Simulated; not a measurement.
# SnS2 (2H monolayer): band gap by G0W0 on PBE

How far does one-shot GW move the PBE gap of SnS2 (2H monolayer)?

Main program and level: unnamed code; PBE, then G0W0 on it, plane waves, PAW.

## (1) The starting structure

The cell holds 3 atoms: 1 Sn and 2 S. Its edges and angles: a = 3.240 Å, b = 3.240 Å, c = 33.500 Å, α = 90.0°, β = 90.0°, γ = 120.0°. Vacuum lies along c.

The start is a generated structure, not a measured one. The Coulomb interaction is cut off across the vacuum.

## (2) Relaxing the structure

A relaxation at this level of theory: leftover forces would pass straight into the levels.

This step: DFT, PBE, plane waves, PAW; PAW set soft_1.

Contents of input.yaml:

```yaml
crystal:
  lattice:
    - [3.23988938, 0.0, 0.0]
    - [-1.61994469, 2.8058265085, 0.0]
    - [0.0, 0.0, 33.5]
  atoms:
    - { symbol: Sn, position: [0.3333333333, 0.6666666667, 0.5] }
    - { symbol: S, position: [0.6666666667, 0.3333333333, 0.547214277] }
    - { symbol: S, position: [0.6666666667, 0.3333333333, 0.452785723] }
  periodic: [true, true, false]
kpoints:
  mp_grid: { grid: [9, 9, 1] }
hamiltonian:
  xc: pbe
  pseudopotentials: { kind: paw, paw: { folder: soft_1 } }
scf:
  occupations: { method: fermi_dirac, width: 0.02 }
relax:
  f_tol: 0.01
  max_steps: 100
  cell: {}
```

Launch:

```
$ dft run input.yaml --threads 4 --pin off --max-ram 17510MiB --backend cpu --events-out ev --progress --plain --runs-dir out
```

Numbers of over 12 decimals in the logs are rounded to 6 here.

Output:

```text
Engine: dft, aarch64-unknown-linux-gnu
Pseudopotentials: kind: paw
Pseudopotential: Sn, paw, valence charge 14, recommended cutoff 420 eV (normal), soft_1/Sn.paw
Pseudopotential: S, paw, valence charge 6, recommended cutoff 420 eV (normal), soft_1/S.paw
Functional definition: PBE
  parameter kappa = 0.804
  parameter beta = 0.066725
  exchange = pbe_x(kappa = kappa, mu = beta*pi^2/3)
  correlation = pbe_c(beta = beta)
Crystal: 3 atoms, lattice volume = 304.534 Å³
Basis set: ecut = 420 eV, 6063 PW (Γ), exchange–correlation on 48×48×450 points (8 copies of the dense FFT grid, shifted against one another)
Bands: 17, of which v1, the nominal top of the filled ones, is band 13 counted from 1 (12 counted from 0)
Symmetry: 12 space group operations
Space group: P-6m2 (ITA 187), of the structure as read, at distance tolerance 6.7e-5 Å
k-points: 12 of 81 (time reversal used)
Non-local potential: Sn, projectors of the file, l = 0: 2, l = 1: 2, l = 2: 2, l = 3: 1
Non-local potential: S, projectors of the file, l = 0: 2, l = 1: 2, l = 2: 1
PAW form: soft (Blöchl's): semilocal exchange-correlation on the pseudo side does not see the compensation charge
PAW one-centre angular grid: Sn, 590 points (default); XC on 64 Gauss nodes
PAW one-centre angular grid: S, 110 points (default); XC on 64 Gauss nodes
Initial density: superposition of atomic densities (neutral atoms: chi_scale 0, normalization atom)
Initial wavefunctions: pseudopotential atomic-orbital guess
Functional: x = pbe(κ = 0.804, μ = 0.219515), c = pbe(β = 0.066725)
SCF iter   1: F=—  HF=-7828.132823 eV  |F-HF|=—  |Δ(HF+E_count)|=         —  Δρ=2.16e-2  dr2=2.03e0  ethr=3.10e-3  ⟨swp⟩=19.2  Hψ=2418  notcnv=0
preconditioner: auto → Resta (q_TF=auto, 1.810 Å⁻¹)  ε∞=1.4  [insulator: Δε(μ)=1.201 eV  Ē_g=16.285 eV  σ=0.020 eV  W_gap=1.00  n_scr=18 (ndim 8)  ℏωp=10.8 eV  f_vac=0.781  D(μ)=0.00/eV (n_scr^D=0)  ε∞_Penn≈1.4  vacuum switching on, ρ_ref=1.9e-2 e/Å³]
SCF iter   2: F=—  HF=-7827.492311 eV  |F-HF|=—  |Δ(HF+E_count)|=   6.41e-1  Δρ=8.33e-3  dr2=2.45e-1  ethr=3.10e-3  ⟨swp⟩=5.1  Hψ=684  notcnv=0
SCF iter   3: F=—  HF=-7827.456880 eV  |F-HF|=—  |Δ(HF+E_count)|=   3.54e-2  Δρ=4.00e-3  dr2=6.91e-2  ethr=9.42e-4  ⟨swp⟩=5.1  Hψ=550  notcnv=0
SCF iter   4: F=—  HF=-7827.446113 eV  |F-HF|=—  |Δ(HF+E_count)|=   1.08e-2  Δρ=1.60e-3  dr2=4.12e-3  ethr=2.66e-4  ⟨swp⟩=4.6  Hψ=500  notcnv=0
SCF iter   5: F=—  HF=-7827.446708 eV  |F-HF|=—  |Δ(HF+E_count)|=   5.95e-4  Δρ=2.13e-4  dr2=1.43e-4  ethr=1.58e-5  ⟨swp⟩=3.2  Hψ=482  notcnv=0
SCF iter   6: F=—  HF=-7827.446717 eV  |F-HF|=—  |Δ(HF+E_count)|=   8.48e-6  Δρ=3.79e-5  dr2=5.29e-6  ethr=5.48e-7  ⟨swp⟩=3.8  Hψ=514  notcnv=0
SCF iter   7: F=—  HF=-7827.446713 eV  |F-HF|=—  |Δ(HF+E_count)|=   3.16e-6  Δρ=1.22e-5  dr2=3.59e-7  ethr=2.04e-8  ⟨swp⟩=3.2  Hψ=473  notcnv=0
SCF iter   8: F=-7827.446713 eV  HF=-7827.446713 eV  |F-HF|=3.52e-8  |Δ(HF+E_count)|=   8.04e-8  Δρ=3.86e-6  dr2=4.37e-8  ethr=3.85e-10  ⟨swp⟩=8.3  Hψ=1167  notcnv=0
SCF 1 converged in 8 iterations: F = -7827.446713 eV  dr2 = 4.37e-8
  greatest PAW one-centre occupation: 0.993 electrons in one spin orbital (limit 2), on the Sn atom at site 0 (counted from 0), in its partial waves of l = 2
relax step   1: F+E_penalty+E_count = -7827.44671327 eV  Δ(F+E_penalty+E_count) = +0.000e0 eV  max|allowed force component| = 1.770e0 eV/Å  Δτ_max = 0.0000 Å  P = +21.343 N/m  Ω = 304.534 Å³  fix = [c, alpha, beta]  reactions: c +0.000 N/m  (8 SCF iters, dr2 threshold 1.00e-7 eV, accepted)
[... from here on, the SCF cycles and remarks between the steps are left out ...]
relax step   2: F+E_penalty+E_count = -7828.37156573 eV  Δ(F+E_penalty+E_count) = -9.249e-1 eV  max|allowed force component| = 2.238e-2 eV/Å  Δτ_max = 0.0638 Å  P = +8.845 N/m  Ω = 334.933 Å³  energy of the carried Pulay correction = -6.848e-4 eV  fix = [c, alpha, beta]  reactions: c +0.000 N/m  (7 SCF iters, dr2 threshold 3.00e-7 eV, accepted)
relax step   3: F+E_penalty+E_count = -7828.60588311 eV  Δ(F+E_penalty+E_count) = -2.343e-1 eV  max|allowed force component| = 1.092e0 eV/Å  Δτ_max = 0.0904 Å  P = +2.604 N/m  Ω = 366.860 Å³  energy of the carried Pulay correction = -1.338e-3 eV  fix = [c, alpha, beta]  reactions: c +0.000 N/m  (7 SCF iters, dr2 threshold 3.00e-7 eV, accepted)
relax step   4: F+E_penalty+E_count = -7828.69253326 eV  Δ(F+E_penalty+E_count) = -8.665e-2 eV  max|allowed force component| = 1.397e-1 eV/Å  Δτ_max = 0.0536 Å  P = +0.732 N/m  Ω = 374.275 Å³  energy of the carried Pulay correction = -1.481e-3 eV  fix = [c, alpha, beta]  reactions: c +0.000 N/m  (6 SCF iters, dr2 threshold 3.00e-7 eV, accepted)
relax step   5: F+E_penalty+E_count = -7828.69631112 eV  Δ(F+E_penalty+E_count) = -3.778e-3 eV  max|allowed force component| = 2.438e-2 eV/Å  Δτ_max = 0.0091 Å  P = -0.026 N/m  Ω = 378.629 Å³  energy of the carried Pulay correction = -1.563e-3 eV  fix = [c, alpha, beta]  reactions: c -0.000 N/m  (5 SCF iters, dr2 threshold 3.00e-7 eV, accepted)
relax step   6: F+E_penalty+E_count = -7828.69635530 eV  Δ(F+E_penalty+E_count) = -4.418e-5 eV  max|allowed force component| = 3.544e-4 eV/Å  Δτ_max = 0.0017 Å  P = -0.001 N/m  Ω = 378.542 Å³  energy of the carried Pulay correction = -1.561e-3 eV  fix = [c, alpha, beta]  reactions: c -0.000 N/m  (3 SCF iters, dr2 threshold 3.71e-8 eV, accepted)
relax step   7: F+E_penalty+E_count = -7828.70073084 eV  Δ(F+E_penalty+E_count) = -4.376e-3 eV  max|allowed force component| = 2.571e-4 eV/Å  Δτ_max = 0.0000 Å  P = +0.076 N/m  Ω = 378.542 Å³  fix = [c, alpha, beta]  reactions: c +0.000 N/m  stress off target by 7.58e-2 N/m on what of the cell is left free  SCF on the basis re-selected at this cell (its energy is not comparable with the rows above)  (6 SCF iters)
relax step   8: F+E_penalty+E_count = -7828.70076066 eV  Δ(F+E_penalty+E_count) = -2.982e-5 eV  max|allowed force component| = 8.194e-5 eV/Å  Δτ_max = 0.0002 Å  P = +0.008 N/m  Ω = 379.008 Å³  energy of the carried Pulay correction = -6.352e-6 eV  fix = [c, alpha, beta]  reactions: c +0.000 N/m  (5 SCF iters, dr2 threshold 8.29e-9 eV, accepted)
relax step   9: F+E_penalty+E_count = -7828.70076735 eV  Δ(F+E_penalty+E_count) = -6.694e-6 eV  max|allowed force component| = 8.574e-5 eV/Å  Δτ_max = 0.0000 Å  P = +0.007 N/m  Ω = 379.008 Å³  fix = [c, alpha, beta]  reactions: c +0.000 N/m  stress off target by 7.43e-3 N/m on what of the cell is left free  SCF on the basis re-selected at this cell (its energy is not comparable with the rows above)  (7 SCF iters)
basis re-selected at this cell: Δ(F+E_penalty+E_count) = -6.694e-6 eV, ΔP = -0.000 N/m vs the last step (what re-selecting the basis moved, of the pressure what is left beyond the Pulay correction that the steps carried, after the strain that the cell walked since its last selection, with what the two solves' SCF thresholds leave and, on support functions, any second-order correction that the steps lacked; it is no m [...]
SCF converged after 7 iterations
Free energy (F): -7828.700767 eV
Harris-Foulkes:  -7828.700767 eV  (|F-HF|=3.49e-10)
Internal energy: -7828.700767 eV  (E = F + TS)
E sigma→0 (E₀):  -7828.700767 eV
Fermi energy:    -6.009916 eV
--- Per-component energies (eV) ---
  E_band       = -461.562262
  E_kinetic    = 377.247840
  E_local      = -39029.160131  (includes V_loc(G=0)·N_el)
  E_nonlocal   = 214.203803
  E_hartree    = 19282.433319
  E_xc         = -301.338748
  E_vxc        = -242.703764  (∫ρ·V_xc dr)
  E_paw        = -5588.707402  (= ΣΔE_a)
  E_vpaw       = -346.017211  (= ΣTr[D̂ρ^β])
  E_aug_tail   = 0.000295  (compensation charges beyond the density's cutoff)
  E_ewald      = 17216.620256
  E_smearing   = -0.000000  (= −TS)
  E_closure    = 0.000000  (closes the sum)
  Σ components = -7828.700767   (vs F -7828.700767, Δ=0.00e0)
--- Forces (eV/Å), atoms counted from 1 ---
  atom   1  Sn     0.00000000     0.00000000     0.00000000
  atom   2  S      0.00000000    -0.00000000    -0.00008574
  atom   3  S      0.00000000    -0.00000000     0.00008574
  max |Σ_I F_I| component: 8.79e-17 eV/Å
--- 2D stress c σ (N/m, compression-positive) ---
        0.007435       0.000000       0.000000
        0.000000       0.007435       0.000000
        0.000000       0.000000       0.000000
  P = ½ c Tr σ = 0.0074 N/m
--- Relaxed structure (7 steps of the walk, 7 accepted, 2 SCFs on fresh bases) ---
  F+E_penalty+E_count = -7828.70076735 eV   max|allowed force component| = 8.574e-5 eV/Å   (the final SCF, on the basis selected at the relaxed cell)
  cell:  # Å, volume = 379.0080 Å³
    - [3.614402, 0, 0.0]
    - [-1.807201, 3.130164, 0.0]
    - [0.0, 0.0, 33.5]
  atoms:
    - { symbol: Sn, position: [0.333333, 0.666667, 0.5] }
    - { symbol: S, position: [0.666667, 0.333333, 0.548234] }
    - { symbol: S, position: [0.666667, 0.333333, 0.451766] }
```

Elapsed: 15 s, on 4 threads of Arm Neoverse V1, shared host; peak memory 0.57 GiB.

The steps of the relaxation:

```tsv
step	energy less that of the first step (eV)	largest force component (eV/Å)	volume (Å³)
1	0.0000	1.7702	304.53
2	-0.9249	0.0224	334.93
3	-1.1592	1.0916	366.86
4	-1.2458	0.1397	374.27
5	-1.2496	0.0244	378.63
6	-1.2496	0.0004	378.54
7*	-1.2540	0.0003	378.54
8	-1.2540	0.0001	379.01
9*	-1.2541	0.0001	379.01
```

Relaxation steps marked * repeat the geometry before them on a plane-wave basis chosen anew for their cell, so energy and pressure can jump there.

The run keeps the 12 symmetry operations that it works with, so distortions that break them were not tested.

```tsv
cell as run	before	after	change
a (Å)	3.240	3.614	+11.6 %
b (Å)	3.240	3.614	+11.6 %
```

The atoms that moved most (Å, along periodic axes as changes of fractional coordinates times the final cell, across vacuum about the mean position):

```tsv
atom	dx	dy	dz	length
S2	0.000	0.000	0.034	0.034
S3	0.000	0.000	-0.034	0.034
```

Final coordinates:

```cif
data_structure
_symmetry_space_group_name_H-M 'P 1'
_symmetry_Int_Tables_number 1
_cell_length_a 3.6144
_cell_length_b 3.6144
_cell_length_c 33.5000
_cell_angle_alpha 90.000
_cell_angle_beta 90.000
_cell_angle_gamma 120.000
_cell_volume 379.01
loop_
_atom_site_label
_atom_site_type_symbol
_atom_site_fract_x
_atom_site_fract_y
_atom_site_fract_z
_atom_site_occupancy
Sn1 Sn 0.33333 0.66667 0.50000 1
S2 S 0.66667 0.33333 0.54823 1
S3 S 0.66667 0.33333 0.45177 1
```

## (3) Bands along the symmetry lines

Levels along a band path, at the cheap level, show where the edges lie and whether the meshes to come will hold them.

The cell differs from the one that the last finished run ended in (c 33.500 → 29.700 Å).

Contents of input.yaml:

```yaml
crystal:
  lattice:
    - [3.614401902, 0.0, 0.0]
    - [-1.807200951, 3.1301638666, 0.0]
    - [0.0, 0.0, 29.7]
  atoms:
    - { symbol: Sn, position: [0.3333333333, 0.6666666667, 0.5] }
    - { symbol: S, position: [0.6666666667, 0.3333333333, 0.5544052191] }
    - { symbol: S, position: [0.6666666667, 0.3333333333, 0.4455947809] }
  periodic: [true, true, false]
kpoints:
  mp_grid: { grid: [6, 6, 1] }
  band_path:
    path:
      - [0, 0, 0]
      - [0.5, 0, 0]
      - [0.3333333333333, 0.3333333333333, 0]
      - [0, 0, 0]
    npoints: 10
hamiltonian:
  xc: pbe
  pseudopotentials: { kind: paw, paw: { folder: soft_1 } }
scf:
  occupations: { method: fermi_dirac, width: 0.02 }
  n_extra_bands: 5
output:
  eigenvalues: true
  forces: true
  stress: true
  write_density: true
  write_potential: true
  elf: true
  volumetric_format: npy
```

Output:

```text
[...]
Crystal: 3 atoms, lattice volume = 336.016 Å³
Basis set: ecut = 420 eV, 6435 PW (Γ), exchange–correlation on 50×50×400 points (8 copies of the dense FFT grid, shifted against one another)
Bands: 18, of which v1, the nominal top of the filled ones, is band 13 counted from 1 (12 counted from 0)
Symmetry: 12 space group operations
[...]
k-points: 7 of 36 (time reversal used)
[...]
SCF iter   1: F=—  HF=-7829.341204 eV  |F-HF|=—  |Δ(HF+E_count)|=         —  Δρ=1.88e-2  dr2=2.28e0  ethr=3.10e-3  ⟨swp⟩=19.3  Hψ=1419  notcnv=0
[...]
SCF iter   9: F=-7828.689356 eV  HF=-7828.689356 eV  |F-HF|=6.07e-9  |Δ(HF+E_count)|=   5.94e-8  Δρ=1.15e-6  dr2=7.77e-9  ethr=3.85e-10  ⟨swp⟩=26.4  Hψ=1450  notcnv=0
SCF 1 converged in 9 iterations: F = -7828.689356 eV  dr2 = 7.77e-9
[...]
NSCF: frozen V_eff on 31 k-points
SCF converged after 9 iterations
Free energy (F): -7828.689356 eV
[...]
Internal energy: -7828.689356 eV  (E = F + TS)
E sigma→0 (E₀):  -7828.689356 eV
Fermi energy:    -6.034174 eV
[...]
--- Forces (eV/Å), atoms counted from 1 ---
  atom   1  Sn     0.00000000    -0.00000000     0.00000000
  atom   2  S      0.00000000     0.00000000     0.00005881
  atom   3  S      0.00000000     0.00000000    -0.00005881
  max |Σ_I F_I| component: 5.09e-17 eV/Å
--- 2D stress c σ (N/m, compression-positive) ---
        0.048792      -0.000000       0.000000
        0.000000       0.048792       0.000000
        0.000000       0.000000       0.000000
  P = ½ c Tr σ = 0.0488 N/m
--- Band table (eV; the first three rows and the last of 7) ---
  k-point 0: bands = [... 9 lower, -7.1877, -7.1877, -6.4198, -6.4198, -5.3253, -1.8456 (-1.8456°), -1.3831, -1.3831, ... 1 higher]
  k-point 1: bands = [... 9 lower, -7.9866, -7.6377, -7.3004, -6.5919, -4.5088, -2.3376, -0.9194 (-0.9194°), -0.8854, ... 1 higher]
  k-point 2: bands = [... 9 lower, -9.5598, -8.3467, -6.9975, -6.8996, -5.0883, -3.1913, -1.1197, -0.6485, ... 1 higher]
  k-point 6: bands = [... 9 lower, -9.9405, -9.5537, -8.5721, -6.5713, -4.8018, -3.4637, 0.2684, 0.5325, ... 1 higher]
  ° read free of the cell's end (the report's vacuum.weakly_bound_levels)
```

Elapsed: 3.8 s, on 4 threads; peak memory 0.54 GiB; 14 s of CPU time.

The column dr2 measures how far the density is from self-consistency, as an energy; F and HF (Harris–Foulkes) agree once it is small.

Numbers from this step:

```yaml
filled_bands: 13
gap: 0.7794 eV
valence_top_at: Γ
conduction_bottom_at: M
least_direct_gap: 1.065 eV
cell_height: 29.70 Å
thickness_between_outer_atoms: 3.232 Å
ionisation_potential_top_face: 6.420 eV
electron_affinity_top_face: 5.640 eV
```

The gap is indirect, with the least direct gap 0.29 eV higher.

Electronic bands along the path, in eV, zero at the top of the highest nominally filled band:

```tsv
point	band 10	band 11	band 12	band 13	band 14	band 15	band 16	band 17
Γ	-0.77	-0.77	0.00	0.00	1.09	4.57	5.04	5.04
halfway	-2.34	-1.60	-0.81	-0.33	1.77	3.62	5.65	5.73
M	-3.62	-2.22	-0.62	-0.29	0.78	2.81	4.82	5.70
halfway	-3.74	-3.03	-1.42	-0.22	1.32	3.24	5.72	5.85
K	-3.52	-3.13	-2.15	-0.15	1.62	2.96	6.69	6.95
halfway	-2.59	-2.40	-0.82	-0.60	2.04	3.99	5.02	6.14
Γ	-0.77	-0.77	0.00	0.00	1.09	4.57	5.04	5.04
```

ELF in the ca plane at fractional y = 0.333, with atoms of S within 0.2 Å of it. It is the smooth field of the valence electrons, not physical close to the nuclei.

Ten even steps from '0' (0.00) to '9' (0.93), each cell a mean:
```
00000000000000136888887422588888752100000000
00000000000001368997688412686689974200000000
00000000000002479993048412671069985310000000
00000000000001468995258412673279985210000000
00000000000001257998888422688899863100000000
00000000000000024677775322467776531000000000
00000000000000000112233222233221000000000000
00000000000000000000122222221100000000000000
00000000000000001345554222345543210000000000
```
Columns run along c (16.0 Å, from fractional 0.20 to 0.74 of the cell), rows up along a (3.6 Å). Atoms in or near the plane, at fractional coordinates: S at (0.55, 0.67), S at (0.45, 0.67).

Valence density in the ca plane at fractional y = 0.333, with atoms of S within 0.2 Å of it. It is the smooth field of the valence electrons, not physical close to the nuclei.

Ten even steps from '0' (0.0 e/Å³) to '9' (1.1 e/Å³), each cell a mean:
```
00000000000000000135653211245542000000000000
00000000000000000379996211489985100000000000
00000000000000001497497312496497200000000000
00000000000000001498697312498796200000000000
00000000000000000257874211368863100000000000
00000000000000000013332222233321000000000000
00000000000000000000111222211100000000000000
00000000000000000000011232211000000000000000
00000000000000000001122222222110000000000000
```
Columns run along c (16.0 Å, from fractional 0.20 to 0.74 of the cell), rows up along a (3.6 Å). Atoms in or near the plane, at fractional coordinates: S at (0.55, 0.67), S at (0.45, 0.67).

(Part 1 of 2 ends here.)

[Paths, hosts, dates, memory and timing lines, banners, echoed tables and standing remarks are left out of the program output.]

[Logs are printed without paths, hosts, clocks, repeated set-up lines and the standing remarks that a program may print on its own settings, such as how far it seeks lower states.]

[Runs of the session that timed out or met a known fault of the program may be left out.]

[Cells called generated may have been cut or substituted from an entry of the Crystallography Open Database or the Materials Project.]

[Hosts, paths, dates, database ids (printed as entryN), source tags and the programs' standing remarks are cut or masked in the printed files.]
